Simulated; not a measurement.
# The Ti2NS2 MXene monolayer under a gate, part 2 of 3

Wanted: Fermi level and gate voltage of the Ti2NS2 MXene monolayer as it is charged.

Plane-wave DFT, PBE-D3(BJ), built-in PAW.

So far. Step 2 (Relaxation): The lattice constant a goes from 3.029 to 3.145 Å.

**3. Gated layer, added electrons 0, start network**

The slab is cut off from its images along the normal. A charged sheet stands for each gate, the layer takes the opposite charge, and a barrier ahead of the sheet keeps electrons from leaking to it. The uncharged case sets the zero; a dense mesh is needed because few carriers fill a small part of the zone.

The cell differs from the one that the last finished run ended in (c 42.835 → 41.322 Å).

input.yaml reads:

```yaml
crystal:
  lattice:
    - [3.1448390586, 0.0, 0.0]
    - [-1.5724195293, 2.7235105156, 0.0]
    - [0.0, 0.0, 41.3215277927]
  atoms:
    - { symbol: S, position: [0.3333333333, 0.6666666667, 0.4343982655] }
    - { symbol: Ti, position: [0.6666666667, 0.3333333333, 0.4718169574] }
    - { symbol: "N", position: [0.0, 0.0, 0.5] }
    - { symbol: Ti, position: [0.3333333333, 0.6666666667, 0.5281830426] }
    - { symbol: S, position: [0.6666666667, 0.3333333333, 0.5656017345] }
  periodic: [true, true, false]
  symmetry: { detect: true }
kpoints:
  mp_grid: { grid: [42, 42, 1] }
  band_path:
    path: [[0, 0, 0], [0.5, 0, 0], [0.33333333, 0.33333333, 0], [0, 0, 0]]
    npoints: 16
hamiltonian:
  xc: pbe
  dispersion: d3bj
scf:
  occupations: { method: fermi_dirac, width: 0.05 }
  convergence: { dr2_threshold: 1.0e-10 }
output:
  forces: true
  eigenvalues: true
  dos: { projected: true, e_range: [-3, 3], de: 0.01 }
  write_potential: true
  write_density: true
  volumetric_format: npy
  elf: true
external_charges:
  - { charge: 0, barrier: 10, axis: 3, height: 26.872, sigma: 0.25 }
```

Launch:

```bash
dft run input.yaml --threads 4 --pin off --max-ram 12288MiB --backend cpu --events-out ev --progress --plain --runs-dir out
```

Numbers of over 12 decimals in the logs are rounded to 6 here.

The log of the run:

```text
[...]
Crystal: 5 atoms, lattice volume = 353.919 Å³
Basis set: ecut = 420 eV, 6847 PW (Γ), exchange–correlation on 48×48×576 points (8 copies of the dense FFT grid, shifted against one another)
Bands: 26, of which v1, the nominal top of the filled ones, is band 21 counted from 1 (20 counted from 0)
Symmetry: 6 space group operations
k-points: 169 of 1764 (time reversal used)
[...]
SCF iter   1: F=—  HF=-7196.299418 eV  |F-HF|=—  |Δ(HF+E_count)|=         —  Δρ=2.50e-3  dr2=5.09e-2  ethr=1.77e-3  ⟨swp⟩=11.3  Hψ=32265  notcnv=0
[...]
SCF iter  10: F=-7196.295451 eV  HF=-7196.295451 eV  |F-HF|=5.38e-10  |Δ(HF+E_count)|=   1.82e-9  Δρ=7.83e-8  dr2=2.67e-11  ethr=1.00e-12  ⟨swp⟩=16.5  Hψ=38882  notcnv=0
SCF 1 converged in 10 iterations: F = -7196.295451 eV  dr2 = 2.67e-11
[...]
NSCF: frozen V_eff on 49 k-points
SCF converged after 10 iterations
Free energy (F): -7196.295451 eV
[...]
Internal energy: -7196.282716 eV  (E = F + TS)
E sigma→0 (E₀):  -7196.289084 eV
Entropy (-TS):   -0.012735 eV (-2.547 meV/atom)
Fermi energy:    -5.768501 eV
[...]
--- Forces (eV/Å), atoms and charges each counted from 1 ---
  atom   1  S      0.00000000    -0.00000000     0.00288681
  atom   2  Ti     0.00000000     0.00000000    -0.00027842
  atom   3  N     -0.00000000    -0.00000000    -0.00022455
  atom   4  Ti     0.00000000    -0.00000000     0.00030958
  atom   5  S      0.00000000     0.00000000    -0.00618883
  external charge   1     0.00000000     0.00000000     0.00349548
  max |Σ_I F_I| component, the external charges' with the atoms': 6.84e-8 eV/Å
--- Band table (eV; the first three rows and the last of 169) ---
  k-point 0: bands = [... 17 lower, -6.8791, -5.5504, -5.5504, -5.4285, -5.4285, -5.2259, -4.1988, -4.1988, ... 1 higher]
  k-point 1: bands = [... 17 lower, -6.8672, -5.6994, -5.6756, -5.3747, -5.3061, -5.1708, -4.2017, -4.1942, ... 1 higher]
  k-point 2: bands = [... 17 lower, -6.8428, -5.9402, -5.8431, -5.3783, -5.1490, -5.0455, -4.2101, -4.1774, ... 1 higher]
  k-point 168: bands = [... 17 lower, -9.2254, -8.3858, -8.3851, -4.5411, -4.5411, -4.3821, -3.3950, -3.3950, ... 1 higher]
```

Wall time 69 s (4 threads of Arm Neoverse V1, shared host); peak memory 1.5 GiB.

In the SCF lines HF is the Harris–Foulkes energy and dr2 the Hartree energy of the density residual, in eV; the loop may stop once dr2 is under the threshold and the program's other checks hold. Hψ counts applications of the Hamiltonian.

This step gave:

| Property | Result |
| --- | --- |
| energy at zero smearing | -7196.2891 eV |
| potential beyond the upper barrier and gate, less the barrier, from the Fermi level | 5.760 eV |

Running mean over a fixed 2.7 Å (it still follows the layers) of the planar mean; beyond a gate it holds the 10 eV model barrier. The electron's electrostatic potential energy less the Fermi level by z:

z (Å), electron's electrostatic potential energy less the Fermi level (eV) and a bar from the least value:
```
        4        5.8 ##################
        5        5.8 ##################
        6        5.8 ##################
        7        5.8 ##################
        8        5.8 ##################
        9        5.8 ##################
       10        5.8 ##################
       11        5.8 ##################
       12        5.8 ##################
       13        5.8 ##################
       14        5.8 ##################
       15        5.7 ##################
       16        4.8 #################
       17        0.3 ############
       18       -4.5 ######
       19       -8.4 #
       20       -9.0 #
       21       -9.5 
       22       -8.6 #
       23       -6.3 ####
       24       -1.1 ##########
       25        3.6 ################
       26        7.5 ####################
       27       11.2 #########################
       28       14.8 #############################
       29       15.8 ##############################
       30       15.8 ##############################
       31       15.8 ##############################
       32       15.8 ##############################
       33       15.8 ##############################
       34       15.8 ##############################
       35       15.8 ##############################
       36       15.8 ##############################
       37       15.8 ##############################
```

The density of states has structure finer than the step of the table below, so its rows give means over 0.1 eV, whole bins alone (the curve runs from -3 to 1.45 eV). Peaks (eV: height): -2.94: 5.95, -2.65: 7.26, -2.19: 5.30, -1.63: 5.55, -1.11: 4.94, -1.06: 5.04, 0.29: 2.95.

Table of density of states by energy, zero at the Fermi level; means over each step:

```
energy (eV)  density of states (states/eV a cell)
       -2.9                                  3.64
       -2.8                                  2.38
       -2.7                                  3.00
       -2.6                                  4.33
       -2.5                                  4.25
       -2.4                                  3.99
       -2.3                                  3.91
       -2.2                                  4.58
       -2.1                                  3.91
       -2.0                                  3.52
       -1.9                                  3.28
       -1.8                                  3.26
       -1.7                                  3.71
       -1.6                                  4.22
       -1.5                                  3.07
       -1.4                                  2.78
       -1.3                                  2.80
       -1.2                                  3.20
       -1.1                                  3.82
       -1.0                                  1.62
       -0.9                                  1.53
       -0.8                                  1.43
       -0.7                                  1.38
       -0.6                                  1.35
       -0.5                                  1.36
       -0.4                                  1.38
       -0.3                                  1.41
       -0.2                                  1.44
       -0.1                                  1.48
        0.0                                  1.53
        0.1                                  1.62
        0.2                                  1.80
        0.3                                  2.35
        0.4                                  1.22
        0.5                                 0.975
        0.6                                  1.35
        0.7                                  1.77
        0.8                                  2.21
        0.9                                  2.12
        1.0                                  2.10
        1.1                                  2.02
        1.2                                  2.04
        1.3                                  2.16
        1.4                                  3.91
```

Projected DOS per atom over height of the atomic layer and energy from the Fermi level. Layers: S Ti N Ti S from below.

Values in states/eV, 22 rows by 5 columns, each cell a mean:
```
0.14 1.21 0.16 1.21 0.14
0.15 0.81 0.09 0.81 0.15
0.19 0.80 0.11 0.80 0.19
0.22 0.68 0.12 0.68 0.22
0.12 0.39 0.08 0.39 0.12
0.19 0.71 0.10 0.71 0.19
0.18 0.60 0.09 0.60 0.18
0.19 0.50 0.08 0.50 0.19
0.21 0.45 0.08 0.45 0.21
0.23 0.41 0.08 0.41 0.23
0.26 0.37 0.08 0.37 0.26
0.35 0.36 0.08 0.36 0.35
0.81 0.55 0.12 0.55 0.81
0.88 0.49 0.14 0.49 0.88
0.97 0.50 0.12 0.50 0.97
1.30 0.55 0.14 0.55 1.30
1.17 0.35 0.21 0.35 1.17
1.48 0.34 0.34 0.34 1.48
1.46 0.39 0.28 0.39 1.46
1.47 0.48 0.21 0.48 1.47
1.11 0.43 0.13 0.43 1.11
1.09 0.51 0.22 0.51 1.09
```
Columns: height of the atomic layer (Å) from 17.9 to 23.4 (not evenly spaced); rows upwards: energy from the Fermi level (eV) from -2.98 to 1.42.

Electronic bands along the path, in eV, zero at the Fermi level:

```
  point  band 17  band 18  band 19  band 20  band 21  band 22  band 23  band 24
      Γ    -1.11    -1.11     0.22     0.22     0.34     0.34     0.54     1.57
halfway    -2.48    -1.69    -1.41    -0.93    -0.51     1.24     1.45     1.64
      M    -3.06    -2.18    -1.63    -1.17    -1.06     1.37     2.01     2.33
halfway    -3.11    -2.71    -2.38    -2.19     0.01     1.80     1.91     1.95
      K    -3.46    -3.46    -2.62    -2.62     1.23     1.23     1.39     2.37
halfway    -2.48    -2.17    -1.72    -1.62     0.31     0.56     1.90     2.06
      Γ    -1.11    -1.11     0.22     0.22     0.34     0.34     0.54     1.57
```

Valence density in the ca plane at fractional y = 0.333, with atoms of Ti and S within 0.2 Å of it. It is the smooth field of the valence electrons, not physical close to the nuclei.

Values in e/Å³, 5 rows by 16 columns, each cell a mean:
```
0.0 0.0 0.0 0.0 0.0 0.1 0.3 2.6 0.6 0.2 0.5 0.9 0.3 0.0 0.0 0.0
0.0 0.0 0.0 0.0 0.0 0.1 0.4 7.6 1.6 0.1 0.6 0.7 0.6 0.0 0.0 0.0
0.0 0.0 0.0 0.0 0.0 0.1 0.4 2.8 0.7 0.2 0.5 0.9 0.3 0.0 0.0 0.0
0.0 0.0 0.0 0.0 0.0 0.3 0.5 0.3 0.4 0.4 0.3 0.3 0.1 0.0 0.0 0.0
0.0 0.0 0.0 0.0 0.0 0.3 0.5 0.2 0.4 0.4 0.3 0.3 0.1 0.0 0.0 0.0
```
Columns run along c (16.0 Å, from fractional 0.29 to 0.68 of the cell), rows up along a (3.1 Å). Atoms in or near the plane, at fractional coordinates: Ti at (0.47, 0.67), S at (0.57, 0.67).

ELF in the ca plane at fractional y = 0.333, with atoms of Ti and S within 0.2 Å of it. It is the smooth field of the valence electrons, not physical close to the nuclei.

Values, 5 rows by 16 columns, each cell a mean:
```
0.00 0.00 0.00 0.00 0.05 0.30 0.33 0.44 0.25 0.18 0.55 0.76 0.81 0.28 0.01 0.00
0.00 0.00 0.00 0.00 0.01 0.08 0.17 0.36 0.31 0.19 0.66 0.30 0.90 0.45 0.03 0.00
0.00 0.00 0.00 0.00 0.06 0.31 0.34 0.44 0.25 0.18 0.55 0.74 0.81 0.29 0.01 0.00
0.00 0.00 0.00 0.01 0.26 0.70 0.69 0.21 0.49 0.24 0.21 0.47 0.26 0.03 0.00 0.00
0.00 0.00 0.00 0.01 0.26 0.72 0.71 0.20 0.50 0.23 0.19 0.45 0.23 0.03 0.00 0.00
```
Columns run along c (16.0 Å, from fractional 0.29 to 0.68 of the cell), rows up along a (3.1 Å). Atoms in or near the plane, at fractional coordinates: Ti at (0.47, 0.67), S at (0.57, 0.67).

Electrostatic potential energy in the ca plane at fractional y = 0.333, with atoms of Ti and S within 0.2 Å of it. With pseudopotentials it is smooth inside the atoms' cores, unlike the true potential.

Values in eV, 5 rows by 16 columns, each cell a mean:
```
  0   0   0   0   0   0  -1  -5 -24 -26  -7  -8 -24 -19  -1   0
  0   0   0   0   0   0  -1  -4 -35 -37  -7  -6 -34 -30  -1   0
  0   0   0   0   0   0  -1  -5 -25 -27  -7  -8 -25 -19  -1   0
  0   0   0   0   0   0  -3 -11  -8  -8  -9 -16  -7  -3   0   0
  0   0   0   0   0   0  -3 -10  -8  -8  -9 -15  -6  -3   0   0
```
Columns run along c (16.0 Å, from fractional 0.26 to 0.65 of the cell; values clipped at the 3rd and 97th percentile), rows up along a (3.1 Å). Atoms in or near the plane, at fractional coordinates: Ti at (0.47, 0.67), S at (0.57, 0.67).

There is no gap.

**4. Gated layer, added electrons 1×10¹³ per cm²**

input.yaml, as its differences from that of step 3:

```diff
@@ -13,2 +13,3 @@
   symmetry: { detect: true }
+total_charge: -0.008565
 kpoints:
@@ -27,3 +28,2 @@
   eigenvalues: true
-  dos: { projected: true, e_range: [-3, 3], de: 0.01 }
   write_potential: true
@@ -31,4 +31,4 @@
   volumetric_format: npy
-  elf: true
 external_charges:
   - { charge: 0, barrier: 10, axis: 3, height: 26.872, sigma: 0.25 }
+  - { charge: 0.008565, axis: 3, height: 28.372, sigma: 0.5 }
```

The log of the run:

```text
[...]
Crystal: 5 atoms, lattice volume = 353.919 Å³
Basis set: ecut = 420 eV, 6847 PW (Γ), exchange–correlation on 48×48×576 points (8 copies of the dense FFT grid, shifted against one another)
Bands: 26, of which v1, the nominal top of the filled ones, is band 21 counted from 1 (20 counted from 0)
Symmetry: 6 space group operations
k-points: 169 of 1764 (time reversal used)
[...]
SCF iter   1: F=—  HF=-7199.440995 eV  |F-HF|=—  |Δ(HF+E_count)|=         —  Δρ=5.10e-2  dr2=1.31e1  ethr=3.10e-3  ⟨swp⟩=11.2  Hψ=33111  notcnv=0
[...]
SCF iter  13: F=-7196.341872 eV  HF=-7196.341872 eV  |F-HF|=9.90e-10  |Δ(HF+E_count)|=   7.94e-9  Δρ=9.97e-8  dr2=5.07e-11  ethr=1.00e-12  ⟨swp⟩=19.1  Hψ=44584  notcnv=0
SCF 1 converged in 13 iterations: F = -7196.341872 eV  dr2 = 5.07e-11
[...]
WARN: The output density's exchange-correlation potential varies sharply where the density is thin. Do not read a vacuum level from v_tot or v_xc, or from such a field of the output density. On a cell that repeats whose density bears no net charge and no dipole along the vacuum's axis use v_es (v_loc + v_h of the components); under efield.dipole_correction with no amplitude use v_es + v_field, which holds any externa [...]
SCF converged after 13 iterations
Free energy (F): -7196.341872 eV
[...]
Internal energy: -7196.329099 eV  (E = F + TS)
E sigma→0 (E₀):  -7196.335486 eV
Entropy (-TS):   -0.012772 eV (-2.554 meV/atom)
Fermi energy:    -5.403913 eV
[...]
--- Forces (eV/Å), atoms and charges each counted from 1 ---
  atom   1  S      0.00000000    -0.00000000     0.00219707
  atom   2  Ti     0.00000000     0.00000000     0.00562953
  atom   3  N      0.00000000     0.00000000     0.00627931
  atom   4  Ti    -0.00000000    -0.00000000    -0.01886686
  atom   5  S      0.00000000     0.00000000     0.00165223
  external charge   1     0.00000000     0.00000000     0.00388347
  external charge   2     0.00000000     0.00000000    -0.00077468
  max |Σ_I F_I| component, the external charges' with the atoms': 5.83e-8 eV/Å
--- Band table (eV; the first three rows and the last of 169) ---
  k-point 0: bands = [... 17 lower, -6.5194, -5.1886, -5.1886, -5.0699, -5.0699, -4.8679, -3.8372, -3.8372, ... 1 higher]
  k-point 1: bands = [... 17 lower, -6.5081, -5.3390, -5.3150, -5.0151, -4.9465, -4.8126, -3.8401, -3.8325, ... 1 higher]
  k-point 2: bands = [... 17 lower, -6.4852, -5.5803, -5.4828, -5.0186, -4.7891, -4.6869, -3.8486, -3.8157, ... 1 higher]
  k-point 168: bands = [... 17 lower, -8.8602, -8.0453, -8.0196, -4.1818, -4.1791, -4.0224, -3.0343, -3.0333, ... 1 higher]
```

Run time: 78 s. Hardware: 4 threads; peak memory 1.5 GiB; 5.1 min of CPU time.

Numbers from this step:

| Item | Value |
| --- | --- |
| energy at zero smearing | -7196.3355 eV |
| potential beyond the upper barrier and gate, less the barrier, from the Fermi level | 5.029 eV |

The electronic bands at the labelled points (eV, zero at the Fermi level):

```
  point  band 17  band 18  band 19  band 20  band 21  band 22  band 23  band 24
      Γ    -1.12    -1.12     0.22     0.22     0.33     0.33     0.54     1.57
halfway    -2.49    -1.70    -1.42    -0.93    -0.51     1.24     1.44     1.63
      M    -3.07    -2.19    -1.64    -1.17    -1.07     1.36     2.00     2.33
halfway    -3.12    -2.72    -2.39    -2.20     0.00     1.80     1.91     1.95
      K    -3.48    -3.46    -2.64    -2.62     1.22     1.22     1.38     2.37
halfway    -2.49    -2.18    -1.73    -1.62     0.31     0.55     1.90     2.06
      Γ    -1.12    -1.12     0.22     0.22     0.33     0.33     0.54     1.57
```

Against the uncharged case this takes +0.73 V.

**5. Gated layer, added electrons -1×10¹³ per cm²**

input.yaml, as its differences from that of step 4:

```diff
@@ -13,3 +13,3 @@
   symmetry: { detect: true }
-total_charge: -0.008565
+total_charge: 0.008565
 kpoints:
@@ -33,2 +33,2 @@
   - { charge: 0, barrier: 10, axis: 3, height: 26.872, sigma: 0.25 }
-  - { charge: 0.008565, axis: 3, height: 28.372, sigma: 0.5 }
+  - { charge: -0.008565, axis: 3, height: 28.372, sigma: 0.5 }
```

The log of the run:

```text
[...]
Crystal: 5 atoms, lattice volume = 353.919 Å³
Basis set: ecut = 420 eV, 6847 PW (Γ), exchange–correlation on 48×48×576 points (8 copies of the dense FFT grid, shifted against one another)
Bands: 26, of which v1, the nominal top of the filled ones, is band 20 counted from 1 (19 counted from 0)
Symmetry: 6 space group operations
k-points: 169 of 1764 (time reversal used)
[...]
--- Band table (eV; the first three rows and the last of 169) ---
  k-point 0: bands = [... 16 lower, -7.2402, -7.2402, -5.9135, -5.9135, -5.7882, -5.7882, -5.5853, -4.5617, ... 2 higher]
  k-point 1: bands = [... 16 lower, -7.2404, -7.2276, -6.0611, -6.0375, -5.7356, -5.6670, -5.5304, -4.5645, ... 2 higher]
  k-point 2: bands = [... 16 lower, -7.2413, -7.2017, -6.3013, -6.2047, -5.7392, -5.5101, -5.4054, -4.5728, ... 2 higher]
  k-point 168: bands = [... 16 lower, -9.5919, -9.5741, -8.7519, -8.7275, -4.9044, -4.9018, -4.7431, -3.7579, ... 2 higher]
[key lines of the parts left out:]
SCF converged after 13 iterations
Free energy (F): -7196.243201 eV
Fermi energy:    -6.134361 eV
```

It took 79 s on 4 threads; peak memory 1.5 GiB; 5.2 min of CPU time.

Electronic bands along the path, in eV, zero at the Fermi level:

```
  point  band 17  band 18  band 19  band 20  band 21  band 22  band 23  band 24
      Γ    -1.11    -1.11     0.22     0.22     0.35     0.35     0.55     1.57
halfway    -2.47    -1.68    -1.41    -0.92    -0.50     1.25     1.45     1.64
      M    -3.05    -2.17    -1.62    -1.16    -1.06     1.37     2.01     2.34
halfway    -3.10    -2.70    -2.38    -2.18     0.02     1.80     1.91     1.96
      K    -3.46    -3.44    -2.62    -2.59     1.23     1.23     1.39     2.38
halfway    -2.47    -2.16    -1.71    -1.61     0.32     0.56     1.91     2.06
      Γ    -1.11    -1.11     0.22     0.22     0.35     0.35     0.55     1.57
```

Against the uncharged case this takes -0.73 V.

**6. Gated layer, added electrons 3×10¹³ per cm²**

input.yaml, as its differences from that of step 5:

```diff
@@ -13,3 +13,3 @@
   symmetry: { detect: true }
-total_charge: 0.008565
+total_charge: -0.025695
 kpoints:
@@ -33,2 +33,2 @@
   - { charge: 0, barrier: 10, axis: 3, height: 26.872, sigma: 0.25 }
-  - { charge: -0.008565, axis: 3, height: 28.372, sigma: 0.5 }
+  - { charge: 0.025695, axis: 3, height: 28.372, sigma: 0.5 }
```

The log of the run:

```text
[...]
Crystal: 5 atoms, lattice volume = 353.919 Å³
Basis set: ecut = 420 eV, 6847 PW (Γ), exchange–correlation on 48×48×576 points (8 copies of the dense FFT grid, shifted against one another)
Bands: 26, of which v1, the nominal top of the filled ones, is band 21 counted from 1 (20 counted from 0)
Symmetry: 6 space group operations
k-points: 169 of 1764 (time reversal used)
[...]
--- Band table (eV; the first three rows and the last of 169) ---
  k-point 0: bands = [... 17 lower, -5.8039, -4.4692, -4.4692, -4.3568, -4.3568, -4.1561, -3.1178, -3.1178, ... 1 higher]
  k-point 1: bands = [... 17 lower, -5.7940, -4.6222, -4.5977, -4.2998, -4.2312, -4.1004, -3.1208, -3.1131, ... 1 higher]
  k-point 2: bands = [... 17 lower, -5.7741, -4.8644, -4.7661, -4.3032, -4.0733, -3.9740, -3.1297, -3.0963, ... 1 higher]
  k-point 168: bands = [... 17 lower, -8.1337, -7.3684, -7.2926, -3.4672, -3.4592, -3.3071, -2.3169, -2.3138, ... 1 higher]
[key lines of the parts left out:]
SCF converged after 13 iterations
Free energy (F): -7196.417316 eV
Fermi energy:    -4.678825 eV
```

The job ended after 79 s (4 threads; peak memory 1.5 GiB; 5.2 min of CPU time).

Against the uncharged case this takes +2.18 V.

[end of part 2 of 3]

[Logs are printed without paths, hosts, clocks, repeated set-up lines and the standing remarks that a program may print on its own settings, such as how far it seeks lower states.]

[Hosts, paths, dates, database ids (printed as entryN), source tags and the programs' standing remarks are cut or masked in the printed files.]

[Maps of the electrostatic potential energy from the program leave out the sawtooth potential of an applied field or a dipole correction, so their vacuum need not be flat; planar profiles and work functions include it.]
